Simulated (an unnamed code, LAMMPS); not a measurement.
# A ladder of settings on glassy 72SiO2-17Al2O3-6BaO-6ZnO (mol %) (116 atoms), part 2 of 2

One fixed geometry of glassy 72SiO2-17Al2O3-6BaO-6ZnO (mol %) (116 atoms) is solved on a ladder of settings. A setting counts as converged where the r.m.s. difference of forces stays under 1 % of the r.m.s. force.

unnamed code; Kohn-Sham DFT, PBE, PAW (set soft_2), plane waves.

The cell: 26 Si, 12 Al, 2 Ba, 2 Zn and 74 O. The quench rate of 50 K/ps is orders of magnitude faster than experiment. The network of bonds at the start is that of the classical potential that made the cell. The Brillouin zone is sampled at Γ only, in a cell whose shortest periodic width is 12 Å. The levels lack spin–orbit coupling.

So far. Step 4 (Functional revPBE): Forces differ from the reference by 45 meV/Å r.m.s., 3.7 % of their size; the pressure by +2.2 GPa and the gap by +0.14 eV.

## 5. Norm-conserving potentials (1240 eV)

The potentials are swapped, which tests an error that a higher cutoff doesn't remove. The valence count goes from 628 to 644 electrons, so the frozen core changes too. Besides, the cutoff goes from 420 to 1240 eV.

This step: Kohn-Sham DFT, PBE, norm-conserving pseudopotentials, plane waves (unnamed code).

The input, input.yaml:

```yaml
crystal:
  lattice:
    - [11.9845, 0.0, 0.0]
    - [0.0, 11.9845, 0.0]
    - [0.0, 0.0, 11.9845]
  atoms:
    [... the 116 atom lines of step 3 ...]
kpoints:
  mp_grid: { grid: [1, 1, 1] }
hamiltonian:
  xc: pbe
  pseudopotentials: { kind: nc }
scf:
  occupations: { method: fixed }
output:
  forces: true
  stress: true
  populations: intrinsic
  dos:
    method: { smearing: { sigma: 0.08 } }
    de: 0.1
    projected: { site_lists: { Al: [Al], Ba: [Ba], O: [O], Si: [Si], Zn: [Zn] } }
  eigenvalues: true
```

The run is started by

```
dft run input.yaml --threads 4 --pin off --max-ram 15872MiB --backend cpu --events-out ev --progress --plain --runs-dir out
```

Numbers of over 12 decimals in the logs are rounded to 6 here.

Output:

```text
[...]
Crystal: 116 atoms, lattice volume = 1721.313 Å³
Basis set: ecut = 1240 eV, 170709 PW (Γ), exchange–correlation on 288×288×288 points (8 copies of the dense FFT grid, shifted against one another)
Bands: 438, of which v1, the nominal top of the filled ones, is band 322 counted from 1 (321 counted from 0)
Symmetry: 1 space group operations
[...]
k-points: 1
[...]
SCF iter   1: F=—  HF=-52464.655969 eV  |F-HF|=—  |Δ(HF+E_count)|=         —  Δρ=1.27e-1  dr2=3.12e2  ethr=3.10e-3  ⟨swp⟩=5.0  Hψ=1840  notcnv=0  defer=114
[...]
SCF iter  12: F=—  HF=-52375.990927 eV  |F-HF|=—  |Δ(HF+E_count)|=   1.04e-7  Δρ=4.87e-6  dr2=3.73e-7  ethr=3.09e-10  ⟨swp⟩=3.0  Hψ=654  notcnv=0  defer=114
SCF iter  13: F=-52375.990927 eV  HF=-52375.990927 eV  |F-HF|=5.28e-8  |Δ(HF+E_count)|=   2.22e-8  Δρ=2.58e-6  dr2=9.16e-8  ethr=1.55e-11  ⟨swp⟩=30.0  Hψ=4982  notcnv=0
SCF 1 converged in 13 iterations: F = -52375.990927 eV  dr2 = 9.16e-8
SCF converged after 13 iterations
Free energy (F): -52375.990927 eV
[...]
Internal energy: -52375.990927 eV  (E = F + TS)
E sigma→0 (E₀):  -52375.990927 eV
Fermi energy:    3.163690 eV
[...]
Σ components = -52375.990927   (vs F -52375.990927, Δ=0.00e0)
--- Forces (eV/Å), atoms counted from 1 ---
  atom   1  Si     0.48650355     1.69485149    -2.54565084
  atom   2  Si    -0.13502242    -0.26425097     2.90690079
  atom   3  Si    -0.55579786    -1.73677443     0.77971638
  atom   4  Si    -0.01941268     0.90742659    -1.10988068
[...]
atom 116  O      2.03062157    -0.97390202    -1.41574764
  max |Σ_I F_I| component: 3.63e-5 eV/Å
--- Stress (GPa, compression-positive) ---
        3.280706      -0.273641      -1.890231
       -0.273641       2.538154       1.251830
       -1.890231       1.251830       2.853438
  P = ⅓ Tr σ = 2.8908 GPa (28.908 kbar)
--- Band table (eV) ---
[...]
--- intrinsic populations: 116 sites ---
  site symbol       q [e]
     0     Si      2.1828
     1     Si      2.2120
     2     Si      2.1782
[...]
115      O      6.9312
  spilling = 0.000000 (of n_electrons = 644.000000)
```

Wall time 2.9 min (4 threads of Arm Neoverse V1, shared host); peak memory 8.8 GiB; 12 min of CPU time.

Forces differ from the reference by 16 meV/Å r.m.s., 1.3 % of their size; the pressure by +0.059 GPa. It took 2.9 min and 13 cycles; the reference's time can't be set against it, since the two runs asked for unlike analyses.

## 6. Support functions low

The cell is solved in localised support functions.

This step: Kohn-Sham DFT, PBE, PAW (set soft_2), localised support functions (low) (unnamed code).

input.yaml, the sections that differ from step 5:

```yaml
hamiltonian:
  xc: pbe
scf:
  occupations: { method: fixed }
  eigensolver: { kind: { support_functions: { accuracy: low } } }
  max_iter: 150
output:
  forces: true
  stress: true
  populations: true
  dos:
    method: { smearing: { sigma: 0.15 } }
    de: 0.1
    projected: { site_lists: { Al: [Al], Ba: [Ba], O: [O], Si: [Si], Zn: [Zn] } }
  eigenvalues: true
# crystal, kpoints: as in step 5
```

Output:

```text
Warning: scf.eigensolver.kind.support_functions: disabling space-group detection — the functions' gradient is summed over unrotated k-points, so no spatial operation reduces the k-mesh or symmetrises the density; time reversal is kept, so that k and −k are solved as one point where they differ and the mesh holds both, and exact exchange and, on two spinor components, a DFT+U term hold to it where the run has them: [...]
settings of this run that can trade accuracy for cost: scf.eigensolver.kind.support_functions; scf.eigensolver.kind.support_functions.accuracy: low [...]
[...]
Crystal: 116 atoms, lattice volume = 1721.313 Å³
Basis set: ecut = 420 eV, 33641 PW (Γ), exchange–correlation on 180×180×180 points (8 copies of the dense FFT grid, shifted against one another)
Bands: 377, of which v1, the nominal top of the filled ones, is band 314 counted from 1 (313 counted from 0)
Symmetry: 1 space group operations
k-points: 1
[...]
SCF iter   1: F=—  HF=-83622.244893 eV  |F-HF|=—  |Δ(HF+E_count)|=         —  Δρ=1.12e-1  dr2=2.19e2  ethr=1.00e-1
[...]
SCF iter  21: F=—  HF=-83633.126491 eV  |F-HF|=—  |Δ(HF+E_count)|=   6.80e-4  Δρ=3.25e-6  dr2=1.42e-7  ethr=4.10e-11  κ⁻¹=1.0e-5(r=7)
SCF iter  22: F=-83633.127944 eV  HF=-83633.127944 eV  |F-HF|=1.36e-7  |Δ(HF+E_count)|=   1.45e-3  Δρ=2.93e-6  dr2=1.07e-7  ethr=2.26e-11
SCF 1 converged in 22 iterations: F = -83633.156906 eV  dr2 = 1.07e-7
[...]
output.dos: on the support functions the solved levels are converged up to 7.034 eV from the Fermi level, so that the curves end at 6.157 eV, below the run's highest bands: a larger scf.n_extra_bands or scf.max_iter (beside forces or a stress its default or more) can extend them
SCF converged after 22 iterations
Stability not checked: this state was not tested for a lower state beside it, because the mixer in use, unlike msr1, does not test its closes by its own steps (another_mixer; see scf.mixing.algorithm and scf.lower_state_search)
Free energy (F): -83633.156906 eV
[...]
Internal energy: -83633.156906 eV  (E = F + TS)
E sigma→0 (E₀):  -83633.156906 eV
Fermi energy:    3.103994 eV
[...]
Σ components = -83633.156906   (vs F -83633.156906, Δ=0.00e0)
--- Forces (eV/Å), atoms counted from 1 ---
  atom   1  Si     0.49849093     1.69878360    -2.54455182
  atom   2  Si    -0.13605700    -0.25237152     2.90889090
  atom   3  Si    -0.55020726    -1.72349880     0.79280686
  atom   4  Si    -0.00733116     0.93275827    -1.08061179
[...]
atom 116  O      2.00362627    -0.97254196    -1.40849765
  max |Σ_I F_I| component: 3.69e-3 eV/Å
--- Stress (GPa, compression-positive) ---
        3.213324      -0.260407      -1.869531
       -0.260409       2.477669       1.235865
       -1.869533       1.235867       2.820958
  P = ⅓ Tr σ = 2.8373 GPa (28.373 kbar)
--- Band table (eV) ---
[...]
--- Löwdin populations: 116 sites ---
  site symbol       q [e]
     0     Si      2.2118
     1     Si      2.2420
     2     Si      2.2104
[...]
115      O      6.8373
  spilling = 0.012046 (of n_electrons = 628.000000)
[...]
```

Wall time 5.2 min (4 threads); peak memory 4.3 GiB.

The program notes that the band table was not solved further than the SCF left it and it switched symmetry off.

Keys that differ from the reference: support_functions.accuracy = "low" and scf.max_iter = 150.

Forces differ from the reference by 0.68 meV/Å r.m.s., 0.057 % of their size, well within a tolerance of 1 %; the energy by -4.9 meV/atom. It took 5.2 min and 22 cycles; the reference's time can't be set against it, since the two runs asked for unlike analyses.

## 7. Functional BLYP

BLYP pairs Becke exchange with LYP correlation, a common choice for molecules and liquids; it tends to underbind solids.

This step: Kohn-Sham DFT, BLYP, PAW (set soft_2), plane waves (unnamed code).

input.yaml, the sections that differ from step 6:

```yaml
hamiltonian:
  xc: blyp
scf:
  occupations: { method: fixed }
output:
  forces: true
  stress: true
  populations: intrinsic
  dos:
    method: { smearing: { sigma: 0.15 } }
    de: 0.1
    projected: { site_lists: { Al: [Al], Ba: [Ba], O: [O], Si: [Si], Zn: [Zn] } }
  eigenvalues: true
# crystal, kpoints: as in step 6
```

Output:

```text
[...]
Crystal: 116 atoms, lattice volume = 1721.313 Å³
Basis set: ecut = 420 eV, 33641 PW (Γ), exchange–correlation on 162×162×162 points (8 copies of the dense FFT grid, shifted against one another)
Bands: 430, of which v1, the nominal top of the filled ones, is band 314 counted from 1 (313 counted from 0)
Symmetry: 1 space group operations
[...]
k-points: 1
[...]
SCF iter   1: F=—  HF=-83978.861054 eV  |F-HF|=—  |Δ(HF+E_count)|=         —  Δρ=1.37e-2  dr2=2.03e0  ethr=1.77e-3  ⟨swp⟩=5.0  Hψ=1688  notcnv=0  defer=114
[...]
SCF iter   9: F=—  HF=-83978.259604 eV  |F-HF|=—  |Δ(HF+E_count)|=   1.60e-6  Δρ=8.04e-6  dr2=9.96e-7  ethr=4.50e-10  ⟨swp⟩=2.0  Hψ=606  notcnv=0  defer=111
SCF iter  10: F=-83978.259605 eV  HF=-83978.259605 eV  |F-HF|=3.07e-8  |Δ(HF+E_count)|=   1.08e-8  Δρ=1.89e-6  dr2=8.75e-8  ethr=1.59e-11  ⟨swp⟩=18.0  Hψ=3563  notcnv=0
SCF 1 converged in 10 iterations: F = -83978.259605 eV  dr2 = 8.75e-8
[...]
SCF converged after 10 iterations
Free energy (F): -83978.259605 eV
[...]
Internal energy: -83978.259605 eV  (E = F + TS)
E sigma→0 (E₀):  -83978.259605 eV
Fermi energy:    3.355071 eV
[...]
Σ components = -83978.259605   (vs F -83978.259605, Δ=0.00e0)
--- Forces (eV/Å), atoms counted from 1 ---
  atom   1  Si     0.54233068     1.58707610    -2.47868852
  atom   2  Si    -0.07642258    -0.28057263     2.80591391
  atom   3  Si    -0.60086481    -1.70091953     0.76264665
  atom   4  Si    -0.01080433     0.88767063    -1.08853986
[...]
atom 116  O      1.99983466    -0.97107799    -1.40782659
  max |Σ_I F_I| component: 2.39e-4 eV/Å
--- Stress (GPa, compression-positive) ---
        4.583619      -0.278521      -1.862704
       -0.278520       3.798978       1.228315
       -1.862703       1.228309       4.253584
  P = ⅓ Tr σ = 4.2121 GPa (42.121 kbar)
--- Band table (eV) ---
[...]
--- intrinsic populations: 116 sites ---
  site symbol       q [e]
     0     Si      2.2091
     1     Si      2.2387
     2     Si      2.2059
[...]
115      O      6.9322
  spilling = 0.000000 (of n_electrons = 628.000000)
```

It took 36 s on 4 threads; peak memory 2.4 GiB; 2.3 min of CPU time.

Forces differ from the reference by 35 meV/Å r.m.s., 3.0 % of their size; the pressure by +1.4 GPa and the gap by +0.019 eV.

## 8. The ladder side by side

Each row is set against the plane-wave reference (Kohn-Sham DFT, PBE, PAW (set soft_2), plane waves; r.m.s. force component 1.20 eV/Å). Energies are set beside the reference only for runs with its functional, potentials and electron count. Times are for 4 threads of Arm Neoverse V1, shared host. The reference's time includes grids, which some other runs skip.

| run | Δ force, r.m.s. (meV/Å) | share of r.m.s. force (%) | Δ energy (meV/atom) | Δ pressure (GPa) | Δ gap (eV) | cycles | time | host memory (GiB) |
| --- | --- | --- | --- | --- | --- | --- | --- | --- |
| reference | - | - | - | - | - | 10 | 37 s | 2.4 |
| functional revPBE | 44.6 | 3.71 | - | 2.19 | 0.136 | 10 | 36 s | 2.4 |
| norm-conserving potentials (1240 eV) | 15.9 | 1.32 | - | 0.0585 | 0.002 | 13 | 2.9 min | 8.8 |
| support functions low | 0.68 | 0.0566 | -4.92 | 0.0051 | 5.0e-4 | 22 | 5.2 min | 4.3 |
| functional BLYP | 35.5 | 2.95 | - | 1.38 | 0.0195 | 10 | 36 s | 2.4 |

## 9. The reference in detail

With the settings judged, the reference run is read for its physics.

Length of the force by element:

| element | coordination | atoms | mean length of the force (eV/Å) | spread | least | most |
| --- | --- | --- | --- | --- | --- | --- |
| Al | all | 12 | 1.55 | 0.836 | 0.578 | 3.04 |
| Ba | all | 2 | 0.308 | 0.125 | 0.184 | 0.433 |
| O | all | 74 | 1.62 | 0.846 | 0.291 | 3.99 |
| Si | all | 26 | 2.68 | 1.04 | 1.31 | 5.62 |
| Zn | all | 2 | 1.49 | 0.159 | 1.33 | 1.65 |

Löwdin charges by element (they lack the spilled electrons, 0.065 e an atom on average):

| element | coordination | atoms | mean charge (e) | spread | least | most |
| --- | --- | --- | --- | --- | --- | --- |
| Al | all | 12 | 1.38 | 0.0355 | 1.32 | 1.43 |
| Ba | all | 2 | 1.91 | 0.0173 | 1.90 | 1.93 |
| O | all | 74 | -0.835 | 0.0509 | -1.01 | -0.776 |
| Si | all | 26 | 1.77 | 0.0319 | 1.71 | 1.83 |
| Zn | all | 2 | 1.52 | 0.0193 | 1.51 | 1.54 |

States in the cell by windows of 1 eV, zero at the Fermi level; the larger projections on atomic orbitals stand beside the total:

| from (eV) | to (eV) | total | O p | Si p | O s |
| --- | --- | --- | --- | --- | --- |
| -18 | -17 | 31.5 | 0.3 | 3.6 | 24.8 |
| -17 | -16 | 13.5 | 0.1 | 1.3 | 10.8 |
| -16 | -14 | 0.0 | 0.0 | 0.0 | 0.0 |
| -14 | -13 | 1.7 | 0.0 | 0.0 | 0.0 |
| -13 | -12 | 4.3 | 0.1 | 0.0 | 0.0 |
| -12 | -11 | 6.0 | 0.1 | 0.0 | 0.1 |
| -11 | -10 | 6.2 | 4.1 | 0.2 | 0.2 |
| -10 | -9 | 9.8 | 6.7 | 0.5 | 0.4 |
| -9 | -8 | 19.8 | 13.8 | 1.4 | 0.9 |
| -8 | -7 | 27.4 | 20.1 | 3.4 | 0.6 |
| -7 | -6 | 43.7 | 29.6 | 4.9 | 0.5 |
| -6 | -5 | 42.9 | 31.0 | 3.9 | 0.8 |
| -5 | -4 | 63.1 | 48.7 | 3.5 | 1.5 |
| -4 | -3 | 70.9 | 62.3 | 2.5 | 1.2 |
| -3 | -2 | 84.7 | 78.0 | 2.0 | 0.9 |
| -2 | -1 | 58.7 | 55.3 | 0.9 | 0.4 |
| -1 | 0 | 35.2 | 33.4 | 0.4 | 0.2 |
| 0 | 1 | 1.5 | 1.4 | 0.0 | 0.0 |
| 1 | 3 | 0.0 | 0.0 | 0.0 | 0.0 |
| 3 | 4 | 4.2 | 0.3 | 0.1 | 0.5 |
| 4 | 5 | 14.1 | 0.9 | 1.2 | 1.4 |

The curve was stored every 0.10 eV, coarse against its broadening of 0.08 eV, so these counts are rough.

With fixed occupations the program's Fermi level is the highest filled level; weight inside the gap is the broadening of levels at its edges.

Between -26 and -18 eV lie 103 more states.

The levels nearest the highest filled one (over half full), pooled over k-points and spins:

| level less the highest filled one (eV) | occupation |
| --- | --- |
| -0.507 | 2 |
| -0.436 | 2 |
| -0.373 | 2 |
| -0.271 | 2 |
| -0.231 | 2 |
| 0 | 2 |
| 3.11 | 0 |
| 3.77 | 0 |
| 4.03 | 0 |
| 4.23 | 0 |
| 4.31 | 0 |
| 4.41 | 0 |

Electrostatic potential energy in the ac plane at fractional y = 0.201, with atoms of Si and Al and Zn and O within 0.2 Å of it. With pseudopotentials it is smooth inside the atoms' cores, unlike the true potential.

Values in eV, 13 rows by 16 columns, each cell a mean:
```
-30  -5   9   9   3 -27 -31  -1   6   1 -18  -4   4  -4 -15 -18
-31  -3   8   8   4 -19 -23 -25  -8 -11 -13  -2   5  -2 -13 -20
  5   7   8   8   8   6   6   1   2  -7  -8   3   8  10   9   6
  9   9   8   8   8   9   9   8   7   5   6   8   9   9  10   9
  9   8   7   6   5   0  -9   0  -6 -19   5   8   9   9   9  10
  9   7   5  -1  -9 -16 -29 -15 -26  -2   8   9   8   6   7   9
  9   8  -1 -28  -8   2   5   2  -8   5   9   9   7   0   4   8
  8   8   4 -10   1   6   7   6 -11   5   9   9   3 -34 -12   7
  7   7   4  -4  -3   5   7   4   3   7   9   9   7  -8  -9  -1
  3   2  -3 -21  -2   1   3   5   4   2   7   8   1  -9  -6  -7
 -8 -12 -11 -24  -9 -31 -21   4   6  -1  -5  -7 -35 -16  -1   2
 -3 -10   3   7  -1 -23 -14   5   8   4 -12 -12  -1   7   9   7
-21 -27   8   9   6   1   1   6   8   2 -30 -11   6   9   9   7
```
Columns run along a (12.0 Å; values clipped at the 3rd and 97th percentile), rows up along c (12.0 Å). Atoms in or near the plane, at fractional coordinates: Si at (0.01, 0.91), Si at (0.37, 0.92), Al at (0.89, 0.27), Zn at (0.35, 0.16), O at (0.06, 0.03), O at (0.38, 0.59), O at (0.66, 0.01), O at (0.79, 0.18), O at (0.21, 0.22), O at (0.85, 0.41).

Valence density in the ac plane at fractional y = 0.201, with atoms of Si and Al and Zn and O within 0.2 Å of it. It is the smooth field of the valence electrons, not physical close to the nuclei.

Ten steps, logarithmic in the rise over the least value, from '0' (0 e/Å³) to '9' (23 e/Å³), each cell a mean:
```
3443100011221111100125653101234322
1121000001211122221112321112466531
1121000001111235542100110001355431
1222100001111235643100111000122211
1121100000000012321100111000000000
0000000000000000000000000000000000
0000000000000000001111000000000000
0000000000001110012332100000000000
0000000000124542124553100000000000
0000000111246764223442100000000000
0000011221235543212211000000000000
0000124442112221122110000000111000
0000135653100001244310000012443100
0000124542100001345310000024665200
0000011211000000123210000024665210
0000000100011110011000000012332100
0000012211112211001110000001110001
1110134542111110012221000122210011
2111246763233210013442112456421011
1100235543489621012332113577521001
1111112212489631000111112355310000
2333100001234310000011221111100000
4665310001111111000024543100000001
4665310001221111000136764100001011
```
Columns run along a (12.0 Å), rows up along c (12.0 Å). Atoms in or near the plane, at fractional coordinates: Si at (0.01, 0.91), Si at (0.37, 0.92), Al at (0.89, 0.27), Zn at (0.35, 0.16), O at (0.06, 0.03), O at (0.38, 0.59), O at (0.66, 0.01), O at (0.79, 0.18), O at (0.21, 0.22), O at (0.85, 0.41).

Mean Löwdin charges: Al +1.38, Ba +1.91, O -0.83, Si +1.77, Zn +1.52 e (they miss 1.2 % of the electrons, so they add up to more than the cell's charge).

## 10. Structure statistics

Bonds and neighbours are counted at the geometry of the runs.

Density 2.55 g/cm³, 14.84 Å³ an atom.

Pair distribution functions g(r), in bins of 0.2 Å:

| r (Å) | total | O-O | O-Si | O-Al | O-Ba | O-Zn | Si-Si |
| --- | --- | --- | --- | --- | --- | --- | --- |
| 1.50 | 1.65 | 0.00 | 5.75 | 0.00 | 0.00 | 0.00 | 0.00 |
| 1.70 | 3.42 | 0.00 | 8.30 | 7.95 | 0.00 | 0.00 | 0.00 |
| 1.90 | 0.63 | 0.00 | 0.00 | 3.52 | 0.00 | 7.41 | 0.00 |
| 2.10 | 0.07 | 0.00 | 0.00 | 0.56 | 0.00 | 0.00 | 0.00 |
| 2.30 | 0.02 | 0.00 | 0.00 | 0.00 | 0.00 | 0.94 | 0.00 |
| 2.50 | 0.92 | 2.18 | 0.00 | 0.00 | 0.00 | 0.00 | 0.00 |
| 2.70 | 1.75 | 4.02 | 0.00 | 0.21 | 1.23 | 0.62 | 0.00 |
| 2.90 | 0.66 | 1.29 | 0.00 | 0.09 | 2.21 | 0.56 | 0.24 |
| 3.10 | 0.89 | 0.76 | 0.15 | 0.24 | 1.94 | 0.00 | 3.98 |
| 3.30 | 0.79 | 0.55 | 0.32 | 0.77 | 2.56 | 0.43 | 2.49 |
| 3.50 | 0.76 | 0.51 | 0.91 | 1.07 | 0.38 | 1.12 | 0.00 |
| 3.70 | 0.81 | 0.60 | 1.19 | 1.11 | 0.68 | 1.33 | 0.00 |
| 3.90 | 1.09 | 0.62 | 1.89 | 1.51 | 0.62 | 1.25 | 0.13 |
| 4.10 | 1.29 | 0.70 | 2.14 | 2.01 | 0.54 | 2.49 | 0.35 |
| 4.30 | 1.20 | 0.72 | 1.79 | 1.58 | 1.98 | 0.73 | 1.21 |
| 4.50 | 1.10 | 1.06 | 1.01 | 1.31 | 0.68 | 1.35 | 1.79 |
| 4.70 | 0.93 | 1.10 | 0.74 | 0.84 | 1.03 | 0.64 | 1.01 |
| 4.90 | 1.06 | 1.45 | 0.65 | 0.39 | 1.73 | 0.96 | 1.01 |
| 5.10 | 1.19 | 1.73 | 0.57 | 0.71 | 1.06 | 1.05 | 1.40 |
| 5.30 | 1.09 | 1.35 | 0.77 | 0.83 | 0.82 | 1.00 | 1.51 |
| 5.50 | 0.93 | 1.04 | 0.74 | 0.82 | 1.07 | 0.76 | 1.41 |
| 5.70 | 0.89 | 0.77 | 0.93 | 1.12 | 0.87 | 0.28 | 0.93 |
| 5.90 | 0.94 | 0.78 | 1.11 | 0.99 | 0.80 | 1.47 | 0.76 |

Local excerpt of 13 atoms (numbers count through the whole input) about Si26, which bears the longest force; x, y, z are measured from there.

| atom | x | y | z | distance (Å) | Löwdin charge (e) | Fx | Fy | Fz (eV/Å) |
| --- | --- | --- | --- | --- | --- | --- | --- | --- |
| Si26 | 0.00 | 0.00 | 0.00 | 0.00 | 1.74 | -0.80 | -4.20 | -3.65 |
| O57 | -0.14 | 0.93 | 1.20 | 1.52 | -0.81 | 1.31 | 3.01 | 2.16 |
| O103 | -1.40 | -0.31 | -0.67 | 1.58 | -1.00 | 0.04 | 0.42 | -0.46 |
| O83 | 0.77 | -1.33 | 0.54 | 1.63 | -0.84 | 0.67 | -0.13 | 0.90 |
| O82 | 1.17 | 0.54 | -1.03 | 1.65 | -0.83 | -0.71 | 1.32 | 1.68 |
| Si20 | -1.00 | 1.81 | 2.19 | 3.01 | 1.80 | -2.56 | -1.03 | 1.29 |
| Si17 | 2.15 | 0.27 | -2.23 | 3.11 | 1.79 | 1.28 | 0.13 | 0.81 |
| Si6 | 1.48 | -2.74 | 1.04 | 3.29 | 1.74 | -0.93 | 1.79 | -0.20 |
| Zn41 | -3.00 | -1.32 | -0.87 | 3.39 | 1.51 | 0.65 | -0.73 | 0.90 |
| O112 | -2.56 | 1.31 | 2.04 | 3.53 | -0.80 | 3.10 | 0.66 | -0.65 |
| Ba40 | 3.21 | 0.19 | 1.49 | 3.55 | 1.93 | -0.25 | -0.29 | 0.20 |
| O61 | 1.15 | 0.01 | -3.45 | 3.63 | -0.78 | -0.33 | -0.84 | -1.85 |
| O64 | 3.16 | -0.95 | -1.71 | 3.72 | -0.80 | -0.96 | 1.51 | -2.00 |

## 11. Outcome

| Item | Value |
| --- | --- |
| free energy per atom | -720.9706 eV/atom |
| pressure | 2.832 GPa |
| r.m.s. force component | 1.202 eV/Å |
| gap (highest filled to lowest empty level) | 3.106 eV |
| wall time of the 5 DFT runs | 9.9 min |

What this shows: No finished run tests a higher cutoff or a denser k-mesh on its own, so convergence there is open. Of the numerical variants, support functions low (0.057 %) stays within 1 % of the reference. Among the changes of functional, dispersion, potentials or spin set against this reference, functional revPBE moves the forces most, by 45 meV/Å r.m.s. (3.7 %). At 116 atoms the run with support functions low takes roughly 8.4 times the time of plane waves (whose run also made extra analyses, so the like-for-like ratio is larger), in 22 SCF cycles against 10. Differences between support functions and plane waves include what basis error the plane-wave run still has.

The highest filled and lowest empty levels differ by 3.11 eV (at Γ alone); a semilocal functional tends to put such gaps too low. In a disordered cell it changes from sample to sample, and tail or defect levels can set it.

Caveats: The force components of 1.2 eV/Å r.m.s. reflect the temperature of the frame as well as the gap between the generating potential and DFT. The pressure of 2.8 GPa is that of one thermal frame, in which the classical model's bond lengths enter as well as the volume, without the kinetic term.

[Logs are printed without paths, hosts, clocks, repeated set-up lines and the standing remarks that a program may print on its own settings, such as how far it seeks lower states.]

[Hosts, paths, dates, database ids (printed as entryN), source tags and the programs' standing remarks are cut or masked in the printed files.]
